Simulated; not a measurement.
Some values are withheld and marked by numbers in brackets.

**Hf2NOS MXene monolayer in a perpendicular field**

The cell holds 5 atoms: 1 S, 2 Hf, 1 N and 1 O. Its edges and angles: a = 3.289 Å, b = 3.289 Å, c = 23.171 Å, α = 90.0°, β = 90.0°, γ = 120.0°. Vacuum lies along c.

```yaml
method: plane-wave DFT, PBE-D3(BJ), built-in PAW (and 1 further level or step)
program: unnamed code
settings_of_one_run: cutoff 420 eV, 18×18×1 k-mesh, smearing width 0.02585 eV, 1 layers, stack Hf2NOS MXene monolayer, PAW set soft 2
cost: 8 runs, 4.2 min in all on 4 threads of Intel Xeon 6975P-C (Granite Rapids), shared host (the runs of this entry)
notes: The program’s warnings: xc potential rough in thin density. There is no gap over 0.03 eV, with or without the field. The first relaxation ran with spin and lost its moment, and the later runs have none; other magnetic states were not tried. Spin-orbit coupling is left out, which matters for the bands of elements this heavy. The MXene’s terminations sit over the metal atoms of its far layer; the site over carbon or nitrogen, which some compounds prefer, was not run.
gap_without_field: none
work_function_upper_face: 4.41 eV
step_between_the_vacuum_levels: [1]
equivalent_conductor_thickness_atoms_held: 6.55 Å
```

**Question.** What are the withheld values?

[1] step between the vacuum levels (Hf2NOS MXene monolayer): -1.01 eV. The two faces differ: the vacuum level above lies 1.01 eV lower than the one below.

[Logs are printed without paths, hosts, clocks, repeated set-up lines and the standing remarks that a program may print on its own settings, such as how far it seeks lower states.]

[Hosts, paths, dates, database ids (printed as entryN), source tags and the programs' standing remarks are cut or masked in the printed files.]

[Maps of the electrostatic potential energy from the program leave out the sawtooth potential of an applied field or a dipole correction, so their vacuum need not be flat; planar profiles and work functions include it.]
